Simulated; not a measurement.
Records of electronic-structure calculations.

### How much does Ti in Ru(0001), 2x2 scatter?

The cell holds 64 atoms: 63 Ru and 1 Ti. Its edges and angles: a = 5.412 Å, b = 5.412 Å, c = 34.255 Å, α = 90.0°, β = 90.0°, γ = 120.0°. It derives from Ru. Regions: lead, 40 atoms (40 Ru); scattering region, 24 atoms (23 Ru and 1 Ti). The structure is stacked along c, and the current runs across the ab planes.

| Item | Value |
| --- | --- |
| method | plane-wave DFT, PBE, PAW files; relaxation with the lead's layers held; PAW set soft_1 (and 2 further levels or steps) |
| program | unnamed code |
| settings of one run | cutoff 420 eV, 5×5×1 k-mesh, Fermi-Dirac occupations, smearing width 0.1 eV, face Ru(0001), defect Ti, site substitutional, lateral cell 2x2, PAW set soft 1 |
| cost | 3 runs, 21 min in all on 4 threads of Intel Xeon Platinum 8259CL at 2.50GHz (Skylake/Cascade Lake), shared host (the runs of this entry) |
| notes | The program’s warnings: symmetry narrowed by constraints. |
| share of channels that pass, rigid | 0.687 |
| area resistance, rigid | 0.252 fΩ m² |
| resistivity per at.% from the area resistance, times 3/4, rigid | 3.53 µΩ cm |
| share of channels that pass, relaxed | 0.695 |
| area resistance, relaxed | 0.261 fΩ m² |
| resistivity per at.% from the area resistance, times 3/4, relaxed | 3.66 µΩ cm |

The plane of defects adds 0.26 fΩ m². Scaled to one atomic per cent that is 4.9 µΩ cm as it stands and 3.7 with the factor 3/4 for isotropic scattering on a spherical Fermi surface; with the reflection in place of the resistance taken as linear in the density it would be 2.5. These are rough estimates of the dilute value, not bounds. One Ti in each 2x2 cell reflects 30 % of the lead's channels.

[Hosts, paths, dates, database ids (printed as entryN), source tags and the programs' standing remarks are cut or masked in the printed files.]
